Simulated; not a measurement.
# The stack of H-CC-H chair under F-CC-F chair, shifted by two thirds of the diagonal under a gate

How does the stack of H-CC-H chair under F-CC-F chair, shifted by two thirds of the diagonal take up charge from its gate?

Main program and level: unnamed code; plane-wave DFT, PBE-D3(BJ), built-in PAW.

### Step 1. Starting point

The cell holds 8 atoms: 2 H, 4 C and 2 F. Cell: a = 2.508 Å, b = 2.508 Å, c = 26.313 Å, α = 90.0°, β = 90.0°, γ = 120.0°. Regions: layer 1: H-CC-H chair, 4 atoms (2 H and 2 C); layer 2: F-CC-F chair, 4 atoms (2 F and 2 C). Vacuum lies along c.

### Step 2. Relaxing the slab

The starting cell is a guess, so the in-plane lattice and the atoms are relaxed first, with the slab cut off from its images along the normal. The program lengthens the vector along the normal by itself, so c and the volume that it reports differ from the typed ones.

File input.yaml:

```yaml
crystal:
  lattice:
    - [2.508, 0.0, 0.0]
    - [-1.254, 2.1719917127, 0.0]
    - [0.0, 0.0, 26.3133333333]
  atoms:
    - { symbol: H, position: [0.6666666667, 0.3333333333, 0.342031923] }
    - { symbol: C, position: [0.6666666667, 0.3333333333, 0.3826957183] }
    - { symbol: C, position: [0.3333333333, 0.6666666667, 0.4019508487] }
    - { symbol: H, position: [0.3333333333, 0.6666666667, 0.442614644] }
    - { symbol: F, position: [0.3333333333, 0.6666666667, 0.5376235115] }
    - { symbol: C, position: [0.3333333333, 0.6666666667, 0.588168229] }
    - { symbol: C, position: [0.0, 0.0, 0.6074233595] }
    - { symbol: F, position: [0.0, 0.0, 0.657968077] }
  periodic: [true, true, false]
kpoints:
  mp_grid: { grid: [18, 18, 1] }
hamiltonian:
  xc: pbe
  dispersion: d3bj
scf:
  occupations: { method: fermi_dirac, width: 0.05 }
  convergence: { dr2_threshold: 1.0e-09 }
relax:
  f_tol: 0.004
  max_steps: 90
  cell: {}
output:
  write_potential: true
  write_density: true
  volumetric_format: npy
```

Run with:

```console
dft run input.yaml --threads 4 --pin off --max-ram 6144MiB --backend cpu --events-out ev --progress --plain --runs-dir out
```

Numbers of over 12 decimals in the logs are rounded to 6 here.

The program printed:

```text
Warning: crystal.periodic: the lattice vector that does not repeat stood 0.000° off the slab's normal, 26.313 Å along it as the deck builds it. The run solves the slab on a vector along the normal, 40.427 Å long, with every atom where it was (on the deck's vector they left 18.00 Å outside them, and the widest stretch free of ions among them is 2.50 Å). A fractional position that the run reports is one of the run's ce [...]
Warning: relax.cell: scf.convergence.dr2_threshold = 1e-9 eV is looser than the 2.38536688762e-10 eV advised for a relaxation that steers and ends on the stress (1e-10 eV for each atom of the cell: 8, times the square of relax.cell.stress_2d_tol = 0.05 N/m over 18.3 Å (the atoms' height at the walk's start and 5 Å past either face), 2.730e-2 GPa, over a crystal's default 0.05). What an SCF threshold leaves in a stress goes as its square root, and in the free energy as the threshold itself, and one threshold admits the most on a small cell: [figures from the program's tests cut] Set scf.convergence.dr2_threshold to 2.38536688762e-10 eV or tighter. [rest of the remark cut]
crystal.periodic: the lattice vector that does not repeat stood 0.000° off the slab's normal, 26.313 Å along it as the deck builds it. The run solves the slab on a vector along the normal, 40.427 Å long, with every atom where it was (on the deck's vector they left 18.00 Å outside them, and the widest stretch free of ions among them is 2.50 Å). A fractional position that the run reports is one of the run's cell, which [...]
Engine: dft, aarch64-unknown-linux-gnu
Pseudopotentials: kind: paw
Pseudopotential: H, paw, valence charge 1, recommended cutoff 420 eV (normal), H.paw
Pseudopotential: C, paw, valence charge 4, recommended cutoff 420 eV (normal), C.paw
Pseudopotential: F, paw, valence charge 7, recommended cutoff 420 eV (normal), F.paw
Functional definition: PBE
  parameter kappa = 0.804
  parameter beta = 0.066725
  exchange = pbe_x(kappa = kappa, mu = beta*pi^2/3)
  correlation = pbe_c(beta = beta)
Crystal: 8 atoms, lattice volume = 220.218 Å³
Basis set: ecut = 420 eV, 4305 PW (Γ), exchange–correlation on 36×36×576 points (8 copies of the dense FFT grid, shifted against one another)
Bands: 24, of which v1, the nominal top of the filled ones, is band 16 counted from 1 (15 counted from 0)
Symmetry: 6 space group operations
Space group: P3m1 (ITA 156), of the structure as read, at distance tolerance 6.0e-5 Å
k-points: 37 of 324 (time reversal used)
Non-local potential: H, projectors of the file, l = 0: 2, l = 1: 1
Non-local potential: C, projectors of the file, l = 0: 2, l = 1: 2, l = 2: 1
Non-local potential: F, projectors of the file, l = 0: 2, l = 1: 2, l = 2: 1
PAW form: soft (Blöchl's): semilocal exchange-correlation on the pseudo side does not see the compensation charge
PAW one-centre angular grid: H, 110 points (default); XC on 64 Gauss nodes
PAW one-centre angular grid: C, 110 points (default); XC on 64 Gauss nodes
PAW one-centre angular grid: F, 110 points (default); XC on 64 Gauss nodes
Initial density: superposition of atomic densities (neutral atoms: chi_scale 0, normalization atom), corrected by the library's trained network
Initial wavefunctions: pseudopotential atomic-orbital guess
Functional: x = pbe(κ = 0.804, μ = 0.219515), c = pbe(β = 0.066725)
SCF iter   1: F=—  HF=-2650.727057 eV  |F-HF|=—  |Δ(HF+E_count)|=         —  Δρ=4.20e-3  dr2=1.11e-1  ethr=1.77e-3  ⟨swp⟩=11.7  Hψ=7328  notcnv=0  defer=35
preconditioner: auto → Resta (q_TF=auto, 1.978 Å⁻¹)  ε∞=1.6  [insulator: Δε(μ)=2.529 eV  Ē_g=17.877 eV  σ=0.050 eV  W_gap=1.00  n_scr=24 (ndim 8)  ℏωp=14.1 eV  f_vac=0.729  D(μ)=0.00/eV (n_scr^D=0)  ε∞_Penn≈1.6  vacuum switching on, ρ_ref=2.3e-2 e/Å³]
SCF iter   2: F=—  HF=-2650.685962 eV  |F-HF|=—  |Δ(HF+E_count)|=   4.11e-2  Δρ=2.67e-3  dr2=2.06e-2  ethr=3.48e-4  ⟨swp⟩=5.1  Hψ=2080  notcnv=0  defer=100
SCF iter   3: F=—  HF=-2650.679438 eV  |F-HF|=—  |Δ(HF+E_count)|=   6.52e-3  Δρ=1.53e-3  dr2=7.75e-3  ethr=6.45e-5  ⟨swp⟩=4.6  Hψ=2449  notcnv=0  defer=93
SCF iter   4: F=—  HF=-2650.677861 eV  |F-HF|=—  |Δ(HF+E_count)|=   1.58e-3  Δρ=5.96e-4  dr2=8.15e-4  ethr=2.42e-5  ⟨swp⟩=2.8  Hψ=1515  notcnv=0  defer=93
SCF iter   5: F=—  HF=-2650.677804 eV  |F-HF|=—  |Δ(HF+E_count)|=   5.67e-5  Δρ=1.68e-4  dr2=1.23e-4  ethr=2.55e-6  ⟨swp⟩=3.1  Hψ=1718  notcnv=0  defer=93
SCF iter   6: F=—  HF=-2650.677796 eV  |F-HF|=—  |Δ(HF+E_count)|=   8.61e-6  Δρ=7.21e-5  dr2=1.02e-5  ethr=3.85e-7  ⟨swp⟩=2.5  Hψ=1384  notcnv=0  defer=93
SCF iter   7: F=—  HF=-2650.677751 eV  |F-HF|=—  |Δ(HF+E_count)|=   4.41e-5  Δρ=3.34e-5  dr2=2.62e-6  ethr=3.20e-8  ⟨swp⟩=3.2  Hψ=1801  notcnv=0  defer=93
SCF iter   8: F=—  HF=-2650.677773 eV  |F-HF|=—  |Δ(HF+E_count)|=   2.19e-5  Δρ=1.01e-5  dr2=2.77e-7  ethr=8.19e-9  ⟨swp⟩=2.6  Hψ=1501  notcnv=0  defer=93
SCF iter   9: F=—  HF=-2650.677773 eV  |F-HF|=—  |Δ(HF+E_count)|=   1.41e-7  Δρ=2.29e-6  dr2=1.65e-8  ethr=8.64e-10  ⟨swp⟩=3.2  Hψ=1660  notcnv=0  defer=93
SCF iter  10: F=-2650.677773 eV  HF=-2650.677773 eV  |F-HF|=7.32e-10  |Δ(HF+E_count)|=   6.75e-9  Δρ=5.89e-7  dr2=6.83e-10  ethr=3.13e-12  ⟨swp⟩=9.2  Hψ=6960  notcnv=0
SCF 1 converged in 10 iterations: F = -2650.677773 eV  dr2 = 6.83e-10
  greatest PAW one-centre occupation: 0.935 electrons in one spin orbital (limit 2), on the F atom at site 4 (counted from 0), in its partial waves of l = 0
relax step   1: F+E_penalty+E_count = -2650.67777347 eV  Δ(F+E_penalty+E_count) = +0.000e0 eV  max|allowed force component| = 2.379e0 eV/Å  Δτ_max = 0.0000 Å  P = +13.282 N/m  Ω = 220.218 Å³  fix = [c, alpha, beta]  reactions: c +0.000 N/m  (10 SCF iters, accepted)
Crystal: 8 atoms, lattice volume = 228.145 Å³
Basis set: ecut = 420 eV, 4557 PW (Γ), exchange–correlation on 36×36×576 points (8 copies of the dense FFT grid, shifted against one another)
Initial density: handed on by an earlier stage of this run
Initial wavefunctions: those handed on with the density
iter 1 solved again at ethr=5.72e-4 eV; its pass at ethr=3.10e-3 eV (dr2=1.83e-1 eV) is discarded
SCF iter   1: F=—  HF=-2650.912019 eV  |F-HF|=—  |Δ(HF+E_count)|=         —  Δρ=1.47e-2  dr2=1.85e-1  ethr=5.72e-4  ⟨swp⟩=3.4  Hψ=6136  notcnv=0  defer=7
preconditioner: auto → Resta (q_TF=auto, 1.967 Å⁻¹)  ε∞=1.7  [insulator: Δε(μ)=0.364 eV  Ē_g=15.422 eV  σ=0.050 eV  W_gap=0.95  n_scr=24 (ndim 8)  ℏωp=13.0 eV  f_vac=0.734  D(μ)=0.01/eV (n_scr^D=0)  ε∞_Penn≈1.7  vacuum switching on, ρ_ref=1.7e-2 e/Å³]
[...]
relax step   7: F+E_penalty+E_count = -2650.92047473 eV  Δ(F+E_penalty+E_count) = -2.095e-2 eV  max|allowed force component| = 3.600e-3 eV/Å  Δτ_max = 0.0000 Å  P = +0.726 N/m  Ω = 229.948 Å³  fix = [c, alpha, beta]  reactions: c +0.000 N/m  stress off target by 7.26e-1 N/m on what of the cell is left free  SCF on the basis re-selected at this cell (its energy is not comparable with the rows above)  (8 SCF iters)
[...]
relax step   8: F+E_penalty+E_count = -2650.91991899 eV  Δ(F+E_penalty+E_count) = +5.557e-4 eV  max|allowed force component| = 4.106e-3 eV/Å  Δτ_max = 0.0015 Å  P = +0.058 N/m  Ω = 230.504 Å³  energy of the carried Pulay correction = -8.901e-4 eV  fix = [c, alpha, beta]  reactions: c +0.000 N/m  (8 SCF iters, accepted)
[...]
relax step   9: F+E_penalty+E_count = -2650.91984560 eV  Δ(F+E_penalty+E_count) = +7.340e-5 eV  max|allowed force component| = 2.344e-4 eV/Å  Δτ_max = 0.0007 Å  P = +0.001 N/m  Ω = 230.551 Å³  energy of the carried Pulay correction = -9.666e-4 eV  fix = [c, alpha, beta]  reactions: c +0.000 N/m  (6 SCF iters, accepted)
iter 1 solved again at ethr=4.67e-7 eV; its pass at ethr=3.10e-3 eV (dr2=1.49e-4 eV) is discarded
SCF iter   1: F=—  HF=-2650.920702 eV  |F-HF|=—  |Δ(HF+E_count)|=         —  Δρ=2.44e-5  dr2=1.55e-7  ethr=4.67e-7  ⟨swp⟩=5.2  Hψ=10587  notcnv=0
eigensolver tolerance schedule: the retry pair's looser diagonalisation over-reported the residual by 961.49 of it (diagonalisation noise at 0.17 of the residual, at the tolerance the schedule requests for it); recorded, not acted on — ethr = c·dr2/N_el stays at c = 1.0e-1
preconditioner: auto → Resta (q_TF=auto, 1.963 Å⁻¹)  ε∞=1.7  [insulator: Δε(μ)=0.343 eV  Ē_g=15.301 eV  σ=0.050 eV  W_gap=0.93  n_scr=24 (ndim 8)  ℏωp=12.9 eV  f_vac=0.729  D(μ)=0.01/eV (n_scr^D=0)  ε∞_Penn≈1.7  vacuum switching on, ρ_ref=1.7e-2 e/Å³]
SCF iter   2: F=—  HF=-2650.920812 eV  |F-HF|=—  |Δ(HF+E_count)|=   1.11e-4  Δρ=1.17e-5  dr2=6.89e-8  ethr=4.85e-10  ⟨swp⟩=4.3  Hψ=2498  notcnv=0
SCF iter   3: F=—  HF=-2650.920856 eV  |F-HF|=—  |Δ(HF+E_count)|=   4.32e-5  Δρ=5.72e-6  dr2=9.21e-9  ethr=2.15e-10  ⟨swp⟩=2.4  Hψ=1283  notcnv=0
SCF iter   4: F=—  HF=-2650.920880 eV  |F-HF|=—  |Δ(HF+E_count)|=   2.42e-5  Δρ=1.07e-6  dr2=1.09e-9  ethr=2.88e-11  ⟨swp⟩=3.9  Hψ=1996  notcnv=0
iter 5 met the thresholds in force, and the SCF goes on: an eigenvalue changes by 9.30 meV, over its tolerance of 1.15 meV (output.eigenvalues, Limitations)
SCF iter   5: F=-2650.920882 eV  HF=-2650.920881 eV  |F-HF|=1.89e-7  |Δ(HF+E_count)|=   1.65e-6  Δρ=2.67e-7  dr2=2.45e-10  ethr=3.13e-12  ⟨swp⟩=18.7  Hψ=8089  notcnv=0
iter 6 met the thresholds in force, and the SCF goes on: an eigenvalue changes by 4.22 meV, over its tolerance of 1.05 meV (output.eigenvalues, Limitations)
SCF iter   6: F=-2650.920882 eV  HF=-2650.920882 eV  |F-HF|=3.14e-8  |Δ(HF+E_count)|=   1.58e-7  Δρ=1.41e-7  dr2=4.27e-11  ethr=1.00e-12  ⟨swp⟩=9.7  Hψ=6086  notcnv=0
Mixer restart at iter 6: flushing history
SCF iter   7: F=-2650.920882 eV  HF=-2650.920882 eV  |F-HF|=4.90e-10  |Δ(HF+E_count)|=   3.16e-8  Δρ=3.46e-7  dr2=4.95e-10  ethr=1.00e-12  ⟨swp⟩=8.9  Hψ=6116  notcnv=0
SCF 10 converged in 7 iterations: F = -2650.920882 eV  dr2 = 4.95e-10
relax step  10: F+E_penalty+E_count = -2650.92088154 eV  Δ(F+E_penalty+E_count) = -1.036e-3 eV  max|allowed force component| = 4.243e-4 eV/Å  Δτ_max = 0.0000 Å  P = +0.017 N/m  Ω = 230.551 Å³  fix = [c, alpha, beta]  reactions: c +0.000 N/m  stress off target by 1.73e-2 N/m on what of the cell is left free  SCF on the basis re-selected at this cell (its energy is not comparable with the rows above)  (7 SCF iters)
basis re-selected at this cell: Δ(F+E_penalty+E_count) = -1.036e-3 eV, ΔP = +0.017 N/m vs the last step (what re-selecting the basis moved, of the pressure what is left beyond the Pulay correction that the steps carried, after the strain that the cell walked since its last selection, with what the two solves' SCF thresholds leave and, on support functions, any second-order correction that the steps lacked; it is no m [...]
WARN: The output density's exchange-correlation potential varies sharply where the density is thin. Do not read a vacuum level from v_tot or v_xc, or from such a field of the output density. On a cell that repeats whose density bears no net charge and no dipole along the vacuum's axis use v_es (v_loc + v_h of the components); under efield.dipole_correction with no amplitude use v_es + v_field, which holds any externa [...]
SCF converged after 7 iterations
an eigenvalue changed by more than its tolerance at an iteration that met the thresholds in force, so the SCF went on 2 times, its first undamped step at iteration 6: the last check found none over its tolerance
Free energy (F): -2650.920882 eV
Harris-Foulkes:  -2650.920882 eV  (|F-HF|=4.90e-10)
Internal energy: -2650.920722 eV  (E = F + TS)
E sigma→0 (E₀):  -2650.920802 eV
Entropy (-TS):   -0.000160 eV (-0.020 meV/atom)
Fermi energy:    -4.650153 eV
--- Per-component energies (eV) ---
  E_band       = -500.001208
  E_kinetic    = 803.404314
  E_local      = -113425.270709  (includes V_loc(G=0)·N_el)
  E_nonlocal   = 256.466374
  E_hartree    = 56245.160211
  E_xc         = -369.350443
  E_vxc        = -465.518722  (∫ρ·V_xc dr)
  E_paw        = -798.448261  (= ΣΔE_a)
  E_vpaw       = -159.406570  (= ΣTr[D̂ρ^β])
  E_aug_tail   = 0.001382  (compensation charges beyond the density's cutoff)
  E_ewald      = 54637.727608
  E_disp       = -0.611198  (pairwise vdW)
  E_smearing   = -0.000160  (= −TS)
  E_closure    = -0.000000  (closes the sum)
  Σ components = -2650.920882   (vs F -2650.920882, Δ=0.00e0)
--- Forces (eV/Å), atoms counted from 1 ---
  atom   1  H      0.00000000    -0.00000000     0.00023999
  atom   2  C     -0.00000000     0.00000000    -0.00008312
  atom   3  C      0.00000000    -0.00000000     0.00016859
  atom   4  H     -0.00000000     0.00000000    -0.00007701
  atom   5  F     -0.00000000    -0.00000000     0.00001496
  atom   6  C      0.00000000     0.00000000    -0.00042628
  atom   7  C      0.00000000    -0.00000000    -0.00005697
  atom   8  F     -0.00000000     0.00000000     0.00020428
  max |Σ_I F_I| component: 1.56e-5 eV/Å
--- 2D stress c σ (N/m, compression-positive) ---
        0.017296       0.000000      -0.000000
       -0.000000       0.017296      -0.000000
       -0.000000      -0.000000       0.000000
  P = ½ c Tr σ = 0.0173 N/m
--- Band table (eV; the first three rows and the last of 37) ---
  k-point 0: bands = [... 12 lower, -7.6802, -7.4755, -4.8392, -4.8392, -4.4967, -0.9139, -0.2340, -0.1284, ... 4 higher]
  k-point 1: bands = [... 12 lower, -7.7606, -7.4463, -5.1913, -4.9825, -4.3195, -0.8286, -0.1725, -0.0588, ... 4 higher]
  k-point 2: bands = [... 12 lower, -7.9671, -7.3711, -6.1115, -5.3614, -3.9089, -0.5801, -0.0703, 0.2031, ... 4 higher]
  k-point 36: bands = [... 12 lower, -11.4183, -10.7963, -8.7857, -8.7773, 1.2101, 1.2476, 3.2994, 3.3073, ... 4 higher]
  the weakly bound empty levels are not read free of the cell's end (no_gap_told)
--- Relaxed structure (8 steps of the walk, 8 accepted, 2 SCFs on fresh bases) ---
  F+E_penalty+E_count = -2650.92088154 eV   max|allowed force component| = 4.243e-4 eV/Å   (the final SCF, on the basis selected at the relaxed cell)
  cell:  # Å, volume = 230.5512 Å³
    - [2.566164, 0, 0]
    - [-1.283082, 2.222363, 0]
    - [0, 0, 40.426667]
  atoms:
    - { symbol: H, position: [0.666667, 0.333333, 0.220272] }
    - { symbol: C, position: [0.666667, 0.333333, 0.247696] }
    - { symbol: C, position: [0.333333, 0.666667, 0.258957] }
    - { symbol: H, position: [0.333333, 0.666667, 0.286352] }
    - { symbol: F, position: [0.333333, 0.666667, 0.351096] }
    - { symbol: C, position: [0.333333, 0.666667, 0.385042] }
    - { symbol: C, position: [2.410272719354206e-17, 4.625929269163787e-17, 0.397243] }
    - { symbol: F, position: [2.7196261055260612e-17, 4.6259292691637866e-17, 0.431180] }
```

Elapsed: 52 s, on 4 threads of Arm Neoverse V2, shared host; peak memory 0.59 GiB; 3.3 min of CPU time.

The steps of the relaxation:

```tsv
step	energy less that of the first step (eV)	largest force component (eV/Å)	volume (Å³)
1	0.0000	2.3789	220.22
2	-0.1968	0.8021	228.15
3	-0.2212	0.2465	229.69
4	-0.2214	0.0646	230.08
5	-0.2217	0.0104	229.99
6	-0.2218	0.0018	229.95
7*	-0.2427	0.0036	229.95
8	-0.2421	0.0041	230.50
9	-0.2421	0.0002	230.55
10*	-0.2431	0.0004	230.55
```

Relaxation steps marked * repeat the geometry before them on a plane-wave basis chosen anew for their cell, so energy and pressure can jump there.

Forces are held to the 6 operations that the run works with; a distortion that breaks them can't arise in this run.

```tsv
cell as run	before	after	change
a (Å)	2.508	2.566	+2.3 %
b (Å)	2.508	2.566	+2.3 %
```

The atoms that moved most (Å, along periodic axes as changes of fractional coordinates times the final cell, across vacuum about the mean position):

```tsv
atom	dx	dy	dz	length
F8	0.000	0.000	0.118	0.118
C3	0.000	0.000	-0.108	0.108
H1	0.000	0.000	-0.095	0.095
C6	0.000	0.000	0.089	0.089
C7	0.000	0.000	0.076	0.076
H4	0.000	0.000	-0.070	0.070
C2	0.000	0.000	-0.056	0.056
F5	0.000	0.000	0.047	0.047
```

This step gave:

```yaml
energy_at_zero_smearing: -2650.9208 eV
```

The lattice constant a goes from 2.508 to 2.566 Å.

(Continued in part 2 of 3.)

[Logs are printed without paths, hosts, clocks, repeated set-up lines and the standing remarks that a program may print on its own settings, such as how far it seeks lower states.]

[Hosts, paths, dates, database ids (printed as entryN), source tags and the programs' standing remarks are cut or masked in the printed files.]

[Maps of the electrostatic potential energy from the program leave out the sawtooth potential of an applied field or a dipole correction, so their vacuum need not be flat; planar profiles and work functions include it.]
